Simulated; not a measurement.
# HfN/SiC/TaN: the effect of an inserted layer, part 3 of 7

What does a monolayer at the interface do to tunnelling in HfN/SiC/TaN? The lower electrode is HfN rock salt(111), the upper one TaN rock salt(111); the barrier is SiC zinc blende(111) (whole bilayers). In the first transport cell, after relaxation, the nearest pair of electrode and barrier is N–C at 3.35 Å, at a slant, too long for a bond, at the lower face and Ta–Si at 2.97 Å, at a slant, at the upper one. A gap without bonds adds to the barrier. Added layers are forced onto the same net, whatever their own spacing. All share a net of side 3.15 Å, which strains the lower electrode by -1.7 %, the upper one by +0.8 % and the barrier by +1.7 %, against typed lattice constants near PBE's. The first steps treat the bulk electrodes alone.

PBE DFT, plane waves, PAW files (the session's first sound run).

So far. Step 4 (Relaxation, 14 atoms): The largest force component on a free atom ends at 0.031 eV/Å. At one or more of this run's solves the program warned of density in the dipole ramp over its bound, where dipole, forces and levels can be off.

### Step 5. T(E) of the junction, inserted clean, atomic planes in the barrier 6

This step: PBE DFT, plane waves, PAW files; ballistic transmission by layer matching between semi-infinite leads.

System of this step: HfN/SiC/TaN. The cell holds 36 atoms: 15 N, 7 Hf, 3 C, 3 Si and 8 Ta. Cell: a = 3.150 Å, b = 3.150 Å, c = 60.559 Å, α = 90.0°, β = 90.0°, γ = 120.0°. Regions: left electrode, 15 atoms (8 N and 7 Hf); barrier, 6 atoms (3 C and 3 Si); right electrode, 15 atoms (8 Ta and 7 N). Vacuum lies along c.

The relaxed core is set between ideal electrode layers (this cell holds 6 atomic planes between the electrodes; where that differs from the relaxed slab, whole periods were copied in or cut out without a new relaxation), which the solver continues as semi-infinite leads. A wide energy window on a coarse mesh (12×12) shows where the Fermi level lies against the barrier's bands; the projected density of states shows how far the metals' states reach in.

Input file input.yaml:

```yaml
crystal:
  lattice:
    - [3.15, 0.0, 0.0]
    - [-1.575, 2.7279800219, 0.0]
    - [0.0, 0.0, 60.5590039362]
  atoms:
    - { symbol: "N", position: [0.66666667, 0.33333333, 0.1155897479] }
    - { symbol: Hf, position: [0.0, 0.0, 0.1376767142] }
    - { symbol: "N", position: [0.33333333, 0.66666667, 0.1597636804] }
    - { symbol: Hf, position: [0.66666667, 0.33333333, 0.1818506467] }
    - { symbol: "N", position: [0.0, 0.0, 0.2039376129] }
    - { symbol: Hf, position: [0.33333333, 0.66666667, 0.2260245792] }
    - { symbol: "N", position: [0.66666667, 0.33333333, 0.2481115454] }
    - { symbol: Hf, position: [0.0, 0.0, 0.2701985117] }
    - { symbol: "N", position: [0.33333333, 0.66666667, 0.2922854779] }
    - { symbol: Hf, position: [0.66666667, 0.33333333, 0.3143724442] }
    - { symbol: "N", position: [0.0, 0.0, 0.3364594104] }
    - { symbol: Hf, position: [0.33333333, 0.66666667, 0.3585463767] }
    - { symbol: "N", position: [0.66666667, 0.33333333, 0.380633343] }
    - { symbol: Hf, position: [0.0, 0.0, 0.4027203092] }
    - { symbol: "N", position: [0.33333333, 0.66666667, 0.4173061028] }
    - { symbol: C, position: [0.66666667, 0.33333333, 0.4637863924] }
    - { symbol: Si, position: [0.0, 0.0, 0.4693135455] }
    - { symbol: C, position: [0.0, 0.0, 0.5024642881] }
    - { symbol: Si, position: [0.33333333, 0.66666667, 0.5118629063] }
    - { symbol: C, position: [0.33333333, 0.66666667, 0.5436806307] }
    - { symbol: Si, position: [0.66666667, 0.33333333, 0.5548954541] }
    - { symbol: Ta, position: [0.0, 0.0, 0.5935849231] }
    - { symbol: "N", position: [0.33333333, 0.66666667, 0.6139063356] }
    - { symbol: Ta, position: [0.66666667, 0.33333333, 0.6347143291] }
    - { symbol: "N", position: [0.0, 0.0, 0.6555223227] }
    - { symbol: Ta, position: [0.33333333, 0.66666667, 0.6763303163] }
    - { symbol: "N", position: [0.66666667, 0.33333333, 0.6971383099] }
    - { symbol: Ta, position: [0.0, 0.0, 0.7179463035] }
    - { symbol: "N", position: [0.33333333, 0.66666667, 0.738754297] }
    - { symbol: Ta, position: [0.66666667, 0.33333333, 0.7595622906] }
    - { symbol: "N", position: [0.0, 0.0, 0.7803702842] }
    - { symbol: Ta, position: [0.33333333, 0.66666667, 0.8011782778] }
    - { symbol: "N", position: [0.66666667, 0.33333333, 0.8219862713] }
    - { symbol: Ta, position: [0.0, 0.0, 0.8427942649] }
    - { symbol: "N", position: [0.33333333, 0.66666667, 0.8636022585] }
    - { symbol: Ta, position: [0.66666667, 0.33333333, 0.8844102521] }
kpoints:
  mp_grid: { grid: [12, 12, 1] }
scf:
  occupations: { method: fermi_dirac, width: 0.1 }
  max_iter: 150
hamiltonian:
  xc: pbe
output:
  transmission:
    kmesh: [12, 12]
    e_range: [-2.5, 2.5]
    de: 0.1
    leads: [[6, 8], [28, 30]]
  dos: { projected: true, e_range: [-6, 5], de: 0.05 }
  write_potential: true
  write_density: true
  volumetric_format: npy
```

The run is started by

```bash
> dft run input.yaml --threads 4 --pin off --max-ram 10240MiB --backend cpu --events-out ev --progress --plain --runs-dir out
```

Numbers of over 12 decimals in the logs are rounded to 6 here.

The program printed:

```text
[...]
Crystal: 36 atoms, lattice volume = 520.392 Å³
Basis set: ecut = 420 eV, 10043 PW (Γ)
Bands: 231, of which v1, the nominal top of the filled ones, is band 193 counted from 1 (192 counted from 0)
Symmetry: 6 space group operations
[...]
k-points: 19 of 144 (time reversal used)
[...]
SCF iter   1: F=—  HF=-197959.383688 eV  |F-HF|=—  |Δ(HF+E_count)|=         —  Δρ=2.73e-2  dr2=6.48e2  ethr=1.77e-3  ⟨swp⟩=7.5  Hψ=20136  notcnv=0  defer=25
[...]
SCF iter  15: F=-197956.947859 eV  HF=-197956.947859 eV  |F-HF|=1.75e-8  |Δ(HF+E_count)|=   1.87e-8  Δρ=8.44e-7  dr2=1.70e-8  ethr=2.60e-11  ⟨swp⟩=15.8  Hψ=16491  notcnv=0
SCF 1 converged in 15 iterations: F = -197956.947859 eV  dr2 = 1.70e-8
[...]
transmission: 114 of 1102 steps passed
transmission: 222 of 1102 steps passed
[...]
transmission: 1102 of 1102 steps passed
WARN: The output density's exchange-correlation potential varies sharply where the density is thin. Do not read a vacuum level from v_tot or v_xc, or from such a field of the output density. On a cell that repeats whose density bears no net charge and no dipole along the vacuum's axis use v_es (v_loc + v_h of the components); under efield.dipole_correction with no amplitude use v_es + v_field, which holds any externa [...]
SCF converged after 15 iterations
Free energy (F): -197956.947859 eV
[...]
Internal energy: -197956.435070 eV  (E = F + TS)
E sigma→0 (E₀):  -197956.691464 eV
Entropy (-TS):   -0.512788 eV (-14.244 meV/atom)
Fermi energy:    13.945428 eV
[...]
--- Band table (eV; the first three rows and the last of 19) ---
  k-point 0: bands = [... 189 lower, 13.1145, 13.5311, 13.5311, 13.5573, 13.6177, 13.7356, 13.7356, 13.9909, ... 34 higher]
  k-point 1: bands = [... 189 lower, 13.2875, 13.3640, 13.4116, 13.6851, 13.7055, 13.7328, 13.8462, 13.9920, ... 34 higher]
  k-point 2: bands = [... 189 lower, 13.2880, 13.5210, 13.5726, 13.7033, 13.7245, 13.7269, 14.0142, 14.1087, ... 34 higher]
  k-point 18: bands = [... 189 lower, 13.7487, 13.9500, 14.0430, 14.2252, 14.5638, 14.6317, 14.6390, 14.8834, ... 34 higher]
--- Transmission ---
  basis      : 73 plane waves across, 58 finite elements along
  points     : 19, standing for a mesh of 12 x 12
  energies   : 51 from -2.500000 to 2.500000 eV about the Fermi level, 0.100000 eV apart; the leads are filled to 0.000000 eV, and channels, transmission and decay are at 0.000000 eV
  crystal 0  : Hf1N1, at the sites [6, 8], period 2.6751 Å, over 18.73 Å; its Hamiltonian steps by up to 85.2 meV: too much for a lead, lay more layers or, if its atoms are ordered, name the step of that order
    offset         : up to 0.0000 Å between an atom of the period and one for which it stands
    channels       : 1.333333e0 a spin
    conductance    : none, the energies end too early or step too widely for 300 K: set another output.transmission.e_range or a lower de, or, where they end at an eighth of basis.ecutwfc, a higher one
    slowest decay  : 0.3575 /Å at (0.3333, 0.3333)
  crystal 1  : Ta1N1, at the sites [28, 30], period 2.5202 Å, over 17.64 Å; its Hamiltonian steps by up to 26.0 meV: too much for a lead, lay more layers or, if its atoms are ordered, name the step of that order
[...]
channels       : 1.875000e0 a spin
[...]
slowest decay  : 0.0136 /Å at (0.3333, 0.3333)
  junction   : crystal 0 to crystal 1, 16.21 to 43.36 Å
    transmission   : 2.317657e-1 a spin
[...]
```

The job ended after 4.7 min (4 threads of Arm Neoverse V1, shared host; peak memory 4.1 GiB; 19 min of CPU time).

In the SCF lines HF is the Harris–Foulkes energy and dr2 the Hartree energy of the density residual, in eV; the loop may stop once dr2 is under the threshold and the program's other checks hold. Hψ counts applications of the Hamiltonian.

This step gave:

* free energy: -197956.9479 eV
* Fermi energy: 13.95 eV
* level to which the leads are filled: 0 eV from the Fermi level
* transmission at the Fermi level (a spin, zone mean): 0.2318
* channels of the lower lead: 1.333
* channels of the upper lead: 1.875
* potential step in the lower lead: 85.2 meV
* potential step in the upper lead: 26 meV

One spin. Transmission, zone mean against energy, zero at the Fermi level:

energy (eV), transmission, zone mean and a bar:
```
    -2.50      0.029 ###
    -2.40      0.003 
    -2.20      0.049 #####
    -2.10      0.071 #######
    -2.00      0.135 ##############
    -1.80      0.040 ####
    -1.70      0.023 ##
    -1.60      0.086 #########
    -1.40      0.134 ##############
    -1.30      0.033 ###
    -1.20      0.087 #########
    -1.10      0.033 ###
    -1.00      0.012 #
    -0.90      0.011 #
    -0.70      0.019 ##
    -0.60      0.018 ##
    -0.50      0.020 ##
    -0.30      0.085 #########
    -0.20      0.140 ###############
    -0.10      0.145 ###############
     0.00      0.232 ########################
     0.10      0.288 ##############################
     0.20      0.223 #######################
     0.30      0.163 #################
     0.50      0.027 ###
     0.60      0.016 ##
     0.70      0.010 #
     0.90      0.004 
     1.00      0.003 
     1.10      0.002 
     1.30      0.002 
     1.40      0.002 
     1.60      0.002 
     1.70      0.001 
     1.80      0.001 
     2.00      0.001 
     2.10      0.001 
     2.20      0.001 
     2.40      0.001 
     2.50      0.001
```

One spin. Open channels, zone mean against energy, zero at the Fermi level:

```
energy (eV)  lower lead  upper lead
      -2.50       0.271       0.812
      -2.30       0.312       0.938
      -2.20       0.396        1.02
      -2.00       0.396        1.12
      -1.80       0.521        1.25
      -1.60       0.604        1.29
      -1.50       0.729        1.33
      -1.30       0.729        1.42
      -1.10       0.729        1.42
      -0.90       0.812        1.62
      -0.80       0.896        1.67
      -0.60        1.03        1.67
      -0.40        1.19        1.75
      -0.30        1.15        1.96
      -0.10        1.25        1.88
       0.00        1.33        1.88
       0.10        1.38        1.93
       0.30        1.42        1.93
       0.40         1.5        1.81
       0.60         1.5        2.06
       0.80        1.54        2.47
       0.90        1.62        2.35
       1.10        1.62        2.47
       1.30        1.62        2.64
       1.50        1.67        2.90
       1.60        1.83        3.02
       1.80        1.67        3.40
       2.00        1.76        3.59
       2.20        1.94        3.33
       2.30        2.02        2.92
       2.50        2.23        2.42
```

Transmission over k1 and k2. At 0.0000 eV from the Fermi level.

Ten even steps from '_' (0.000) to '@' (0.764):
```
__..##::::##..__________
@@##==::__::==##@@______
..::::==::::==::::..____
@@::__::......::__::@@__
__##::::..----..::::##__
__..====..--++--..====..
____##::::..----..::::##
@@__@@::__::......::__::
..____..::::==::::==::::
@@______@@##==::__::==##
____________..##::::##..
____@@..@@______@@..@@__
```
Columns: k1 (b1) from -0.5 to 0.417; rows upwards: k2 (b2) from -0.5 to 0.417.

Open channels of the lower lead over k1 and k2. At 0.0000 eV from the Fermi level.

Ten even steps from '0' (0.00) to '9' (3.00):
```
333663333333
333363333303
663366336633
366663666633
333636636333
333366966333
333363663633
333666636666
633663366336
330333336333
333333336633
333633333633
```
Columns: k1 (b1) from -0.5 to 0.417; rows upwards: k2 (b2) from -0.5 to 0.417.

Open channels of the upper lead over k1 and k2. At 0.0000 eV from the Fermi level.

Ten even steps from '_' (0.00) to '@' (3.00):
```
----********------****--
--**--**--**--**--**__**
******@@@@@@@@**********
--**--@@@@@@@@@@--**----
--****@@@@@@@@@@@@****--
------@@@@@@@@@@@@@@----
----****@@@@@@@@@@@@****
------**--@@@@@@@@@@--**
************@@@@@@@@****
--**__**--**--**--**--**
----****------********--
------**----------**----
```
Columns: k1 (b1) from -0.5 to 0.417; rows upwards: k2 (b2) from -0.5 to 0.417.

Projected DOS an atom over height of the atomic layer and energy from the Fermi level. Layers: N Hf N Hf N Hf N Hf N Hf N Hf N Hf N SiC C Si C Si Ta N Ta N Ta N Ta N Ta N Ta N Ta N Ta; projections on atoms miss part of the total, and the computed bands can run out at the top of the range; a column is the mean of 3 neighbouring layers, the last of those left over.

Ten even steps from '0' (0.02 states/eV) to '9' (1.73 states/eV), each cell a mean:
```
132300126353
133300136355
021200246475
121300246465
021200234244
021200223244
021200213123
211103312123
811101212125
410010112125
310091111113
200151211113
300002311112
100002201011
000043300010
000012200000
001013200000
212231100000
323351100000
545433211110
379821121211
368521142334
```
Columns: height of the atomic layer (Å) from 8.34 to 52.9 (not evenly spaced); rows upwards: energy from the Fermi level (eV) from -6 to 3.15.

At the Fermi level the transmission is 0.23, as a zone mean for one spin on this coarse mesh. At the Fermi level the layers of this cell's barrier hold from 0.11 to 1.0 states an eV and atom: none is empty there, through tails of the electrodes' states or through bands of its own. In the worse lead the potential repeats within 85 meV, which the program flags as too much for a lead, so G carries that doubt.

### Step 6. Conductance on a fine mesh, inserted clean, atomic planes in the barrier 6

The conductance needs T(E) within ten thermal energies of the Fermi level, on steps under 1.5 kT, and a finer mesh (30×30), since the current can rest on few wavevectors.

Edit input.yaml of step 5 so:

```diff
@@ -51,9 +51,5 @@
   transmission:
-    kmesh: [12, 12]
-    e_range: [-2.5, 2.5]
-    de: 0.1
+    kmesh: [30, 30]
+    e_range: [-0.26, 0.27]
+    de: 0.0375
     leads: [[6, 8], [28, 30]]
-  dos: { projected: true, e_range: [-6, 5], de: 0.05 }
-  write_potential: true
-  write_density: true
-  volumetric_format: npy
```

The program printed:

```text
[...]
Crystal: 36 atoms, lattice volume = 520.392 Å³
Basis set: ecut = 420 eV, 10043 PW (Γ)
Bands: 231, of which v1, the nominal top of the filled ones, is band 193 counted from 1 (192 counted from 0)
Symmetry: 6 space group operations
[...]
k-points: 19 of 144 (time reversal used)
[...]
SCF iter   1: F=—  HF=-197959.383688 eV  |F-HF|=—  |Δ(HF+E_count)|=         —  Δρ=2.73e-2  dr2=6.48e2  ethr=1.77e-3  ⟨swp⟩=7.5  Hψ=20136  notcnv=0  defer=25
[...]
SCF iter  15: F=-197956.947859 eV  HF=-197956.947859 eV  |F-HF|=1.75e-8  |Δ(HF+E_count)|=   1.87e-8  Δρ=8.44e-7  dr2=1.70e-8  ethr=2.60e-11  ⟨swp⟩=15.8  Hψ=16491  notcnv=0
SCF 1 converged in 15 iterations: F = -197956.947859 eV  dr2 = 1.70e-8
[...]
transmission: 422 of 4186 steps passed
transmission: 840 of 4186 steps passed
[...]
transmission: 4186 of 4186 steps passed
SCF converged after 15 iterations
Free energy (F): -197956.947859 eV
[...]
Internal energy: -197956.435070 eV  (E = F + TS)
E sigma→0 (E₀):  -197956.691464 eV
Entropy (-TS):   -0.512788 eV (-14.244 meV/atom)
Fermi energy:    13.945428 eV
[...]
--- Band table (eV; the first three rows and the last of 19) ---
  k-point 0: bands = [... 189 lower, 13.1145, 13.5311, 13.5311, 13.5573, 13.6177, 13.7356, 13.7356, 13.9909, ... 34 higher]
  k-point 1: bands = [... 189 lower, 13.2875, 13.3640, 13.4116, 13.6851, 13.7055, 13.7328, 13.8462, 13.9920, ... 34 higher]
  k-point 2: bands = [... 189 lower, 13.2880, 13.5210, 13.5726, 13.7033, 13.7245, 13.7269, 14.0142, 14.1087, ... 34 higher]
  k-point 18: bands = [... 189 lower, 13.7487, 13.9500, 14.0430, 14.2252, 14.5638, 14.6317, 14.6390, 14.8834, ... 34 higher]
--- Transmission ---
  basis      : 73 plane waves across, 46 finite elements along
  points     : 91, standing for a mesh of 30 x 30
  filling    : by the input's occupations and mesh, since the crystals that have channels conduct as metals do. If one of these is a semiconductor, that mesh has misplaced its level
[...]
filled         : 30.8 meV under the level at which it is neutral
    channels       : 1.286667e0 a spin
    conductance    : 1.1539e15 S/m² at 300 K; may be off by some 0.0 % by where its bands' edges are placed, 3.2 % from the k-mesh, 1.6 % from the distance to neutral
    slowest decay  : 0.1450 /Å at (0.3333, 0.3000)
[...]
filled         : 2.0 meV under the level at which it is neutral
    channels       : 1.866667e0 a spin
[...]
slowest decay  : 0.0133 /Å at (0.3333, 0.3333)
  junction   : crystal 0 to crystal 1, 16.21 to 43.36 Å
    transmission   : 2.445730e-1 a spin
    conductance    : 2.0817e14 S/m² at 300 K (2.0677e14 on every other point, 2.0656e14 on every other energy)
    error estimate : 0.8 % from the energy spacing and 0.7 % from band edges of the leads and from resonances (wavevectors taken as independent; lower de), 7.4 % from the k-mesh, 140.4 % from the steps of its leads' Hamiltonians or their offsets (lay more layers), 7.4 % from the distance to neutral
    resistance     : 4.0702e-3 Ω µm² beyond half of each lead's own
```

Elapsed: 5.3 min, on 4 threads; peak memory 3.5 GiB; 20 min of CPU time.

Numbers from this step:

| Item | Value |
| --- | --- |
| transmission at the Fermi level (a spin, zone mean) | 0.2446 |
| channels of the lower lead | 1.287 |
| channels of the upper lead | 1.867 |
| ballistic conductance of the lower lead | 1.15e15 S/m² |
| ballistic conductance of the upper lead | 1.67e15 S/m² |
| junction conductance | 2.08e14 S/m² |
| error estimates by source, in the log's order | 0.8, 0.7, 7.4, 140.4, 7.4 % |
| resistance-area product beyond the leads | 0.004070 Ω um² |

One spin. Table of transmission, zone mean by energy, zero at the Fermi level:

```
energy (eV)  transmission, zone mean
     -0.260                    0.131
     -0.223                    0.163
     -0.185                    0.147
     -0.147                    0.145
     -0.110                    0.163
     -0.072                    0.177
     -0.035                    0.196
      0.003                    0.245
      0.040                    0.257
      0.077                    0.260
      0.115                    0.265
      0.152                    0.253
      0.190                    0.221
      0.228                    0.203
      0.265                    0.180
```

One spin. Table of open channels, zone mean by energy, zero at the Fermi level:

```
energy (eV)  lower lead  upper lead
     -0.260        1.15        1.85
     -0.223        1.18        1.87
     -0.185        1.19        1.84
     -0.147        1.18        1.83
     -0.110        1.21        1.82
     -0.072        1.21        1.83
     -0.035        1.25        1.83
      0.003        1.29        1.87
      0.040        1.31        1.84
      0.077        1.33        1.79
      0.115        1.35        1.80
      0.152        1.36        1.88
      0.190         1.4        1.90
      0.228        1.45        1.94
      0.265        1.47        1.92
```

Transmission over k1 and k2. At 0.0025 eV from the Fermi level.

Values, 12 rows by 16 columns, each cell a mean:
```
0.016 0.077 0.415 0.636 0.443 0.548 0.458 0.200 0.055 0.015 0.093 0.210 0.014 0.107 0.196 0.012
0.566 0.447 0.524 0.381 0.151 0.072 0.186 0.422 0.470 0.348 0.622 0.274 0.022 0.004 0.066 0.245
0.527 0.350 0.300 0.289 0.271 0.147 0.139 0.261 0.322 0.306 0.386 0.440 0.070 0.009 0.020 0.012
0.665 0.254 0.064 0.139 0.202 0.139 0.092 0.118 0.179 0.181 0.083 0.131 0.474 0.433 0.236 0.246
0.410 0.428 0.213 0.136 0.141 0.095 0.227 0.272 0.207 0.115 0.123 0.133 0.240 0.598 0.213 0.012
0.013 0.237 0.497 0.295 0.233 0.122 0.247 0.376 0.383 0.271 0.126 0.203 0.323 0.419 0.329 0.016
0.007 0.037 0.371 0.412 0.236 0.164 0.125 0.269 0.358 0.318 0.193 0.113 0.229 0.289 0.451 0.171
0.474 0.037 0.608 0.573 0.185 0.073 0.125 0.124 0.164 0.200 0.132 0.107 0.138 0.079 0.207 0.639
0.139 0.146 0.150 0.196 0.350 0.208 0.145 0.249 0.228 0.126 0.123 0.202 0.262 0.151 0.168 0.511
0.277 0.014 0.003 0.002 0.099 0.624 0.501 0.432 0.331 0.198 0.090 0.138 0.279 0.349 0.418 0.747
0.318 0.160 0.083 0.005 0.105 0.290 0.201 0.204 0.423 0.430 0.227 0.124 0.270 0.497 0.433 0.121
0.003 0.016 0.495 0.157 0.096 0.427 0.166 0.005 0.023 0.129 0.725 0.514 0.479 0.692 0.227 0.014
```
Columns: k1 (b1) from -0.5 to 0.467; rows upwards: k2 (b2) from -0.5 to 0.467.

G = 2.1e14 S/m² (1/G = 0.00480 Ω µm²). The largest error estimate is 140 %, from the leads' potential steps. In the worse lead the potential repeats within 85 meV, which the program flags as too much for a lead, so G carries that doubt. By hand, Landauer's formula with T at one energy: G = (e²/h) ΣT / A = 3.874e-5 S × 0.489 / 8.593 Å² = 2.2e14 S/m², with T summed over both spins. The printed value averages T over the Fermi window and is 0.94 times this.

(Continued in part 4 of 7.)

[Logs are printed without paths, hosts, clocks, repeated set-up lines and the standing remarks that a program may print on its own settings, such as how far it seeks lower states.]

[Hosts, paths, dates, database ids (printed as entryN), source tags and the programs' standing remarks are cut or masked in the printed files.]
